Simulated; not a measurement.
# Simulated STM of Ni monolayer on Zr(0001), started ferromagnetic, part 3 of 3

Wanted: filled- and empty-state images of Ni monolayer on Zr(0001), started ferromagnetic.

Plane-wave DFT, PBE, built-in PAW (the session's first sound run).

So far, work function, upper face (eV): step 2 (relaxing the slab) 4.17.

**3. Images and spectra (continued)**

Level of this step: plane-wave DFT, PBE, built-in PAW; Tersoff-Hamann images.

The local density of states 4 A over the top atom by energy, zero at the Fermi level; values in e/(Å³ eV):

```tsv
energy (eV)	mean over the cell	over the first top atom	over the second top atom	over Ni (atom 9)	over Zr (atom 7)
-1.90	9.1e-6	9.0e-6	9.0e-6	9.0e-6	9.5e-6
-1.70	1.1e-5	1.0e-5	1.0e-5	1.0e-5	1.1e-5
-1.50	5.0e-6	3.8e-6	3.8e-6	3.8e-6	6.0e-6
-1.30	3.6e-6	1.8e-6	1.8e-6	1.8e-6	4.6e-6
-1.10	3.2e-6	2.8e-6	2.8e-6	2.8e-6	3.0e-6
-0.90	6.1e-5	6.4e-5	6.4e-5	6.4e-5	6.0e-5
-0.70	3.5e-5	3.6e-5	3.6e-5	3.6e-5	3.3e-5
-0.50	6.7e-6	7.3e-6	7.3e-6	7.3e-6	6.0e-6
-0.30	1.0e-5	1.1e-5	1.1e-5	1.1e-5	9.9e-6
-0.10	3.6e-5	3.9e-5	3.9e-5	3.9e-5	3.4e-5
-0.03	6.8e-5	7.4e-5	7.4e-5	7.4e-5	6.3e-5
0.03	4.9e-5	5.4e-5	5.4e-5	5.4e-5	4.7e-5
0.10	5.1e-5	5.5e-5	5.5e-5	5.5e-5	4.9e-5
0.30	6.5e-5	6.8e-5	6.8e-5	6.8e-5	6.3e-5
0.50	1.4e-5	1.4e-5	1.4e-5	1.4e-5	1.4e-5
0.70	3.2e-5	3.2e-5	3.2e-5	3.2e-5	3.1e-5
0.90	7.2e-5	7.2e-5	7.2e-5	7.2e-5	7.0e-5
1.10	1.0e-4	1.0e-4	1.0e-4	1.0e-4	1.0e-4
1.30	3.0e-4	3.1e-4	3.1e-4	3.1e-4	2.9e-4
1.50	1.4e-4	1.4e-4	1.4e-4	1.4e-4	1.4e-4
1.70	1.0e-4	1.1e-4	1.1e-4	1.1e-4	1.1e-4
1.90	1.0e-4	1.1e-4	1.1e-4	1.1e-4	1.0e-4
```

Spin polarisation of the vacuum states at 4 A against energy, zero at the Fermi level:

```tsv
energy (eV)	mean over the cell	over the first top atom	over the second top atom	over Ni (atom 9)	over Zr (atom 7)
-1.90	-8.5e-6	-7.7e-6	-7.7e-6	-7.7e-6	-9.6e-6
-1.70	-9.6e-6	-1.0e-5	-1.0e-5	-1.0e-5	-1.1e-5
-1.50	1.7e-5	1.9e-5	1.9e-5	1.9e-5	1.9e-5
-1.30	1.5e-6	-3.3e-6	-3.3e-6	-3.3e-6	3.1e-6
-1.10	-3.8e-6	-7.5e-6	-7.4e-6	-7.5e-6	1.2e-6
-0.90	1.1e-6	-1.3e-7	-1.2e-7	-1.3e-7	2.1e-6
-0.70	-1.6e-6	-3.0e-6	-3.0e-6	-3.0e-6	-1.1e-6
-0.50	-7.7e-6	-9.7e-6	-9.7e-6	-9.7e-6	-8.3e-6
-0.30	6.8e-8	1.3e-6	1.3e-6	1.3e-6	-8.8e-8
-0.10	3.4e-6	4.0e-6	4.0e-6	4.0e-6	3.8e-6
-0.03	9.2e-6	9.0e-6	9.0e-6	9.0e-6	9.7e-6
0.03	1.1e-5	1.1e-5	1.1e-5	1.1e-5	1.1e-5
0.10	1.9e-5	2.0e-5	2.0e-5	2.0e-5	1.9e-5
0.30	6.1e-6	6.5e-6	6.5e-6	6.5e-6	6.0e-6
0.50	4.6e-5	5.2e-5	5.2e-5	5.2e-5	4.5e-5
0.70	2.1e-5	2.6e-5	2.6e-5	2.6e-5	1.9e-5
0.90	-2.4e-6	-1.7e-6	-1.7e-6	-1.7e-6	-2.8e-6
1.10	1.4e-5	1.5e-5	1.5e-5	1.5e-5	1.3e-5
1.30	3.9e-6	3.8e-6	3.8e-6	3.8e-6	4.1e-6
1.50	1.1e-5	1.1e-5	1.1e-5	1.1e-5	1.1e-5
1.70	-1.2e-6	-1.5e-6	-1.5e-6	-1.5e-6	-1.5e-6
1.90	9.4e-6	8.9e-6	8.9e-6	8.9e-6	9.2e-6
```

States from 0 to 0.4 eV. The planar mean of the window's density by height over the top atom:

```tsv
height over the top atom (Å)	planar mean of the window's density (e/Å³)
1.50	0.00268
1.75	0.00180
2.00	0.00116
2.25	7.4e-4
2.50	4.6e-4
2.75	2.9e-4
3.00	1.8e-4
3.25	1.1e-4
3.50	6.5e-5
3.75	3.9e-5
4.00	2.3e-5
4.25	1.4e-5
4.50	8.1e-6
4.75	4.7e-6
5.00	2.8e-6
5.25	1.6e-6
5.50	9.4e-7
5.75	5.5e-7
6.00	3.2e-7
6.25	1.8e-7
6.50	1.1e-7
6.75	6.1e-8
7.00	3.5e-8
```

Projected DOS per atom over height of the atomic layer and energy from the Fermi level. Layers: Zr2 Zr2 Zr2 Zr2 Ni2 from below.

Ten even steps from '_' (0.0 states/eV) to '@' (7.2 states/eV), each cell a mean:
```
....__..__
....__..__
..__....__
....::..__
..::::::__
::::....__
::::::::__
--......__
::........
::....__..
::::::..==
......__++
........@@
........++
........::
__....::::
______....
__________
__________
__________
__________
__________
```
Columns: height of the atomic layer (Å) from 8.5 to 18.1 (not evenly spaced); rows upwards: energy from the Fermi level (eV) from -4.97 to 3.08.

Band density in the ca plane at fractional y = 0.000, with atoms of Zr and Ni within 0.2 Å of it.

Ten steps, logarithmic in the rise over the least value, from '0' (0.00 Å⁻³) to '9' (0.20 Å⁻³), each cell a mean:
```
21111122223434333333211688642100000000000000
21111222222333322333211144221000000000000000
21112222122222211223321111110000000000000000
21122221122222111123321000000000000000000000
21122221122222111123321000000000000000000000
21112222122222211223321111110000000000000000
21111222222333322333211144221000000000000000
21111122223434333333212688642100000000000000
21111122223433433333212799742100000000000000
31111122223344333333211366431000000000000000
21111222122333222233211122111000000000000000
21112221122222211123321010000000000000000000
21122321122222111113321000000000000000000000
21112221122222211123321010000000000000000000
21111222122333222233211122111000000000000000
31111122223344333333211366431000000000000000
21111122223433433333212799742100000000000000
```
Columns run along c (16.0 Å, from fractional 0.34 to 0.94 of the cell), rows up along a (6.5 Å). Atoms in or near the plane, at fractional coordinates: Zr at (0.51, 0.00), Zr at (0.51, 0.50), Ni at (0.67, 0.00), Ni at (0.67, 0.50).

Band density in the ca plane at fractional y = 0.000, with atoms of Zr and Ni within 0.2 Å of it.

Values in units of 1e-1 Å⁻³, 9 rows by 16 columns, each cell a mean:
```
0.3 0.1 0.2 0.2 0.5 0.3 0.2 0.2 1.2 2.0 0.1 0.0 0.0 0.0 0.0 0.0
0.1 0.1 0.2 0.2 0.2 0.2 0.2 0.2 0.1 0.1 0.0 0.0 0.0 0.0 0.0 0.0
0.1 0.2 0.2 0.2 0.2 0.1 0.1 0.2 0.1 0.1 0.0 0.0 0.0 0.0 0.0 0.0
0.2 0.1 0.2 0.2 0.4 0.3 0.2 0.2 0.5 1.0 0.1 0.0 0.0 0.0 0.0 0.0
0.4 0.1 0.2 0.3 0.5 0.5 0.3 0.1 3.2 5.0 0.1 0.0 0.0 0.0 0.0 0.0
0.2 0.1 0.2 0.2 0.3 0.2 0.2 0.2 0.2 0.4 0.0 0.0 0.0 0.0 0.0 0.0
0.1 0.2 0.2 0.2 0.2 0.1 0.1 0.2 0.1 0.1 0.0 0.0 0.0 0.0 0.0 0.0
0.2 0.1 0.2 0.2 0.3 0.2 0.2 0.2 0.2 0.2 0.0 0.0 0.0 0.0 0.0 0.0
0.3 0.1 0.2 0.3 0.5 0.4 0.2 0.2 2.6 4.1 0.1 0.0 0.0 0.0 0.0 0.0
```
Columns run along c (16.0 Å, from fractional 0.34 to 0.94 of the cell), rows up along a (6.5 Å). Atoms in or near the plane, at fractional coordinates: Zr at (0.51, 0.00), Zr at (0.51, 0.50), Ni at (0.67, 0.00), Ni at (0.67, 0.50).

Band density in the ca plane at fractional y = 0.000, with atoms of Zr and Ni within 0.2 Å of it.

Ten steps, logarithmic in the rise over the least value, from '0' (0.0 Å⁻³) to '9' (5.4 Å⁻³), each cell a mean:
```
22222221122333322111001588521000000000000000
21112211111232211111001244210000000000000000
11111111111122111111100122100000000000000000
11111211111111111111110000000000000000000000
11111211111111111111110000000000000000000000
11111111111122111111100122100000000000000000
21112211111232211111001255210000000000000000
22222221122333322111001588521000000000000000
22222221223323322111002699631000000000000000
22222211112233221111001477420000000000000000
11111111111222111111001133210000000000000000
11111211111111111111100111000000000000000000
11111211111111111111110000000000000000000000
11111211111111111111100111000000000000000000
11111111111222111111001133210000000000000000
22222211112233221111001377420000000000000000
22222221223322322111002699631000000000000000
```
Columns run along c (16.0 Å, from fractional 0.34 to 0.94 of the cell), rows up along a (6.5 Å). Atoms in or near the plane, at fractional coordinates: Zr at (0.51, 0.00), Zr at (0.51, 0.50), Ni at (0.67, 0.00), Ni at (0.67, 0.50).

By hand: a state at energy E under a flat barrier decays with κ = 0.512 √(barrier in eV) Å⁻¹. For the window at +0.05 V the mean barrier is 4.18 − (+0.03) = 4.15 eV, so κ = 1.04 Å⁻¹ for states at the zone centre; the fit gives 1.14 Å⁻¹. It is larger, as for states with momentum along the surface, which decay faster.

Over the biases and setpoints the corrugation runs from 0.012 to 0.18 Å.

**4. The same run with other settings**

A run with a changed input: it repeats the earlier run that gave the images with kpoints.mp_grid.grid from [12, 24, 1] to [3, 5, 1]; its output block differs too.

The input, input.yaml:

```yaml
crystal:
  lattice:
    - [6.46, 0.0, 0.0]
    - [1.615, 2.7972620542, 0.0]
    - [0.0, 0.0, 26.8409259029]
  atoms:
    - { symbol: Zr, position: [0.0, 0.0, 0.3166805806] }
    - { symbol: Zr, position: [0.5, 0.0, 0.3166805806] }
    - { symbol: Zr, position: [0.33333333, 0.66666667, 0.412530292] }
    - { symbol: Zr, position: [0.83333333, 0.66666667, 0.412530292] }
    - { symbol: Zr, position: [2.6e-09, -2.6e-09, 0.5105292599] }
    - { symbol: Zr, position: [0.5000000026, -2.6e-09, 0.5105292599] }
    - { symbol: Zr, position: [0.3333333437, 0.6666666563, 0.6091261838] }
    - { symbol: Zr, position: [0.8333333437, 0.6666666563, 0.6091261838] }
    - { symbol: Ni, position: [1.37e-08, -1.37e-08, 0.6738663943], spin: 3.0 }
    - { symbol: Ni, position: [0.5000000137, -1.37e-08, 0.6738663943], spin: 3.0 }
magnetization:
  spin_polarized: true
kpoints:
  mp_grid: { grid: [3, 5, 1] }
hamiltonian:
  xc: pbe
scf:
  occupations: { method: fermi_dirac, width: 0.05 }
  convergence: { dr2_threshold: 1.0e-09 }
  n_extra_bands: 22
efield:
  axis: 3
  dipole_correction: true
  ramp_position: 0.97
  ramp_width: 0.06
output:
  band_densities: [{ e_range: [-0.4, 0] }, { e_range: [0, 0.4] }]
  write_potential: true
  write_density: true
  volumetric_format: npy
```

On the command line:

```bash
$ dft run input.yaml --threads 4 --pin off --max-ram 6144MiB --backend cpu --events-out ev --progress --plain --runs-dir out
```

Numbers of over 12 decimals in the logs are rounded to 6 here.

What it wrote:

```text
Warning: crystal.symmetry: narrowed to the stabiliser of the k-point mesh — unitary ops 4 → 2; excluded 2 operations that carry a point of the 3×5×1 mesh (shift [0, 0, 0]) off the mesh (the run samples exactly the mesh kpoints.mp_grid names, as under crystal.symmetry.detect: false, and its converged state has the mesh's symmetry, not the crystal's; ε∞, the Born charges and the force constants of a linear response (`dielectric:` by the response, `phonons.method: dfpt`) are averaged over those of the crystal's operations that the state keeps within a tolerance, where `mesh_tensors`, `unaveraged_element` or `gamma_mean_max_change_ev_ang2` stands beside them; [rest of the remark cut]
[...]
Crystal: 10 atoms, lattice volume = 485.024 Å³
Basis set: ecut = 420 eV, 9537 PW (Γ)
Bands: 88, of which v1, the nominal top of the filled ones, is band 66 counted from 1 (65 counted from 0)
Symmetry: 2 space group operations
k-points: 8 of 15 (time reversal used)
[...]
Starting moments: Σ|m| = 6 μB on 2 of 10 sites
[...]
SCF iter   1: F=—  HF=-45149.665750 eV  |F-HF|=—  |Δ(HF+E_count)|=         —  Δρ=4.73e-2 (↑4.26e-2 ↓4.73e-2)  dr2=9.51e1  dr2_m=7.81e0  M=0.996 μB ∫|m|=1.460 μB  β_m=0.40  ethr=3.10e-3  p=0.000 e·Å  D=6.25e-8 V/Å  ΔV_dip=-0.00 eV  dr2_dipole=1.74e1  V_vac-E_F(+/−)=7.49/7.49 eV  ⟨swp⟩=8.8  Hψ=6522  notcnv=0  defer=1
[...]
SCF iter  23: F=-45146.504822 eV  HF=-45146.504822 eV  |F-HF|=2.40e-10  |Δ(HF+E_count)|=   2.82e-9  Δρ=1.88e-7 (↑1.88e-7 ↓1.53e-7)  dr2=5.27e-10  dr2_m=1.05e-10  M=-0.000 μB ∫|m|=0.000 μB  ethr=1.00e-12  p=0.004 e·Å  D=1.48e-3 V/Å  ΔV_dip=-0.04 eV  dr2_dipole=1.97e-12  V_vac-E_F(+/−)=4.19/4.23 eV  ⟨swp⟩=11.9  Hψ=7048  notcnv=0
SCF 1 converged in 23 iterations: F = -45146.504822 eV  dr2 = 5.27e-10
[...]
SCF converged after 23 iterations
Magnetization: -0.0000 μB (66.0000 up, 66.0000 down)
Absolute magnetization: 0.0003 μB (∫|ρ↑−ρ↓|, with the PAW one-centre terms)
[...]
Per-site moments (μB) at R_I (Å): [(2.6088239754697684e-5, 1.310711), (2.608823975461234e-5, 1.310711), (-9.85827388781722e-6, 1.310711), (-9.858273887813604e-6, 1.310711), (-6.370928785301557e-6, 1.330052), (-6.370928785306845e-6, 1.330052), (-6.7264060785968075e-6, 1.051445), (-6.726406078620377e-6, 1.051445), (-2.222067856466765e-5, 1.051445), (-2.2220678564562986e-5, 1.051445)]
Free energy (F): -45146.504822 eV
[...]
Internal energy: -45146.376240 eV  (E = F + TS)
E sigma→0 (E₀):  -45146.440531 eV
Entropy (-TS):   -0.128581 eV (-12.858 meV/atom)
Fermi energy:    3.840131 eV
Dipole field:    D = 0.001479 V/Å  (p = 0.003964 e·Å, saw-weighted, corrected)
Work function:   Φ+ = 4.1940 eV   Φ− = 4.2337 eV
[...]
--- Band table (eV; the first three rows and the last of 16) ---
  k-point 0 ↑: bands = [... 62 lower, 3.6178, 3.7599, 4.2486, 4.3350, 4.4580, 4.7111, 4.7154, 4.7211, ... 18 higher]
  k-point 1 ↑: bands = [... 62 lower, 3.3865, 3.5329, 3.6103, 3.7939, 3.8446, 4.0578, 4.1250, 4.2607, ... 18 higher]
  k-point 2 ↑: bands = [... 62 lower, 3.1140, 3.2983, 3.7244, 3.7348, 4.1557, 4.1707, 4.5556, 4.7718, ... 18 higher]
  k-point 7 ↓: bands = [... 62 lower, 3.1067, 3.1974, 3.3508, 3.4152, 3.7468, 3.7986, 4.1629, 4.1823, ... 18 higher]
--- Band densities, each state counted as filled ---
  window                                       electrons  max residual (eV)  cut levels
  e_range: [-0.4, 0]                 2.666667 + 2.666667             1.5e-6           0
  e_range: [0, 0.4]                  2.666667 + 2.666667             2.4e-6           0
```

The job ended after 34 s (4 threads of Intel Xeon Platinum 8488C (Sapphire Rapids), shared host; peak memory 1.6 GiB).

```tsv
quantity	this run	earlier run	difference
work function, upper face (eV)	4.194	4.175	0.019
work function, lower face (eV)	4.234	4.237	-0.0034
dipole along the normal (e·Å)	0.003964	0.006179	-0.0022
total moment (μB)	-1.55e-5	-2.22e-4	2.1e-4
decay constant at -0.4 V (Å⁻¹)	1.174	1.178	-0.0041
corrugation at -0.4 V, setpoint from 3 Å (Å)	0.1506	0.1421	0.0085
corrugation at -0.4 V, setpoint from 3 Å, polarised tip (Å)	0.1506	0.1421	0.0085
decay constant at +0.4 V (Å⁻¹)	1.034	1.040	-0.0054
corrugation at +0.4 V, setpoint from 3 Å (Å)	0.1254	0.1331	-0.0077
```

What moves beyond 0.01 in its unit (for the dipole 0.5 % and 5e-5 e·Å, for corrugations under 0.1 Å a tenth of their size): dipole along the normal (-0.00221 e·Å) and work function, upper face (+0.0188 eV).

The change shows in the results, which are not taken further.

**5. A changed input**

An input spoilt on purpose, to show how the run answers: it repeats the earlier run that gave the images with efield.axis from 3 to 1, and scf.max_iter set to 80; its output block differs too.

Changes to input.yaml since step 4:

```diff
@@ -19,3 +19,3 @@
 kpoints:
-  mp_grid: { grid: [3, 5, 1] }
+  mp_grid: { grid: [12, 24, 1] }
 hamiltonian:
@@ -26,4 +26,5 @@
   n_extra_bands: 22
+  max_iter: 80
 efield:
-  axis: 3
+  axis: 1
   dipole_correction: true
```

What it wrote:

```text
Warning: where an SCF of this run starts from atoms to list the orders of its open shells, Ni (sites 8, 9, from 0) starts with 2.00 μB on its 3d shell, in the place of the 3.00 μB that the deck gives it: its open shells can hold no more by Hund's first rule. To start from spheres of the given moment, type scf.initial_density.shell_occupations: []
scf.n_extra_bands = 22 over 66 filled bands (N_el = 132.0): the run solves 88 bands
Engine: dft, x86_64-unknown-linux-gnu
Pseudopotentials: kind: paw
Pseudopotential: Zr, paw, valence charge 12, recommended cutoff 420 eV (normal), Zr.paw
Pseudopotential: Ni, paw, valence charge 18, recommended cutoff 420 eV (normal), Ni.paw
Functional definition: PBE
  parameter kappa = 0.804
  parameter beta = 0.066725
  exchange = pbe_x(kappa = kappa, mu = beta*pi^2/3)
  correlation = pbe_c(beta = beta)
Crystal: 10 atoms, lattice volume = 485.024 Å³
Basis set: ecut = 420 eV, 9537 PW (Γ)
Bands: 88, of which v1, the nominal top of the filled ones, is band 66 counted from 1 (65 counted from 0)
Symmetry: 2 space group operations
k-points: 85 of 288 (time reversal used)
Non-local potential: Zr, projectors of the file, l = 0: 3, l = 1: 2, l = 2: 2, l = 3: 2
Non-local potential: Ni, projectors of the file, l = 0: 3, l = 1: 2, l = 2: 3, l = 3: 1
PAW form: soft (Blöchl's): semilocal exchange-correlation on the pseudo side does not see the compensation charge
PAW one-centre angular grid: Zr, 590 points (default); XC on 64 Gauss nodes
PAW one-centre angular grid: Ni, 590 points (default); XC on 64 Gauss nodes
Initial density: superposition of atomic densities (neutral atoms: chi_scale 0, normalization atom)
Starting moments: Σ|m| = 6 μB on 2 of 10 sites
Initial wavefunctions: pseudopotential atomic-orbital guess
Functional: x = pbe(κ = 0.804, μ = 0.219515), c = pbe(β = 0.066725)
Error: efield: ion 0 (Zr) at fractional coordinate 0.0000 along the field axis lies inside the sawtooth ramp with 2 of the planes that the density is read on at each end, [0.9256, 0.0744] — the ramp must sit in vacuum (an ion there feels the fictitious reversed slope); set or move the ramp (efield.ramp_position / ramp_width) or move the geometry
```

Elapsed: 1 s, on 4 threads; peak memory 2.6 GiB.

The program refused the input before any cycle.

The program's message: “Error: efield: ion 0 (Zr) at fractional coordinate 0.0000 along the field axis lies inside the sawtooth ramp with 2 of the planes that the density is read on at each end, [0.9256, 0.0744] — the ramp m …”

The fault put into the input: the field along an axis without vacuum.

**6. Outcome**

```
work function                                                          : 4.18 eV
filled states, sample bias -0.05 V, setpoint the mean density at 3 Å   : corrugation 0.18 Å, highest over Ni
filled states, sample bias -0.05 V, setpoint the mean density at 4.5 Å : corrugation 0.042 Å, highest over Ni
filled states, sample bias -0.4 V, setpoint the mean density at 3 Å    : corrugation 0.14 Å, highest over Ni
filled states, sample bias -0.4 V, setpoint the mean density at 4.5 Å  : corrugation 0.032 Å, highest over Ni
filled states, sample bias -1.2 V, setpoint the mean density at 3 Å    : corrugation 0.13 Å, highest over Ni
filled states, sample bias -1.2 V, setpoint the mean density at 4.5 Å  : corrugation 0.023 Å, highest over Ni
empty states, sample bias +0.05 V, setpoint the mean density at 3 Å    : corrugation 0.16 Å, highest over Ni
empty states, sample bias +0.05 V, setpoint the mean density at 4.5 Å  : corrugation 0.037 Å, highest over Ni
empty states, sample bias +0.4 V, setpoint the mean density at 3 Å     : corrugation 0.13 Å, highest over Ni
empty states, sample bias +0.4 V, setpoint the mean density at 4.5 Å   : corrugation 0.023 Å, highest over Ni
empty states, sample bias +1.2 V, setpoint the mean density at 3 Å     : corrugation 0.081 Å, highest over Ni
empty states, sample bias +1.2 V, setpoint the mean density at 4.5 Å   : corrugation 0.012 Å, highest over Ni
```

The bright spots lie over Ni in the filled states and over Ni in the empty states, with corrugations from 0.012 to 0.18 Å. Between 3 and 5 Å the density falls as exp(−2κz) with κ from 1.00 to 1.18 Å⁻¹, so the current drops by a factor of 7.4 to 11 per ångström. Windows of 0.1 eV or less hold few states of the mesh, so their images are sensitive to sampling. The Tersoff-Hamann model takes an s-wave tip and leaves out forces between tip and sample. The in-plane cell was held at the value typed in, not relaxed. The magnetic order is the one reached from the typed start; other orders were not compared. Spin-orbit coupling is left out.

[Logs are printed without paths, hosts, clocks, repeated set-up lines and the standing remarks that a program may print on its own settings, such as how far it seeks lower states.]

[Hosts, paths, dates, database ids (printed as entryN), source tags and the programs' standing remarks are cut or masked in the printed files.]
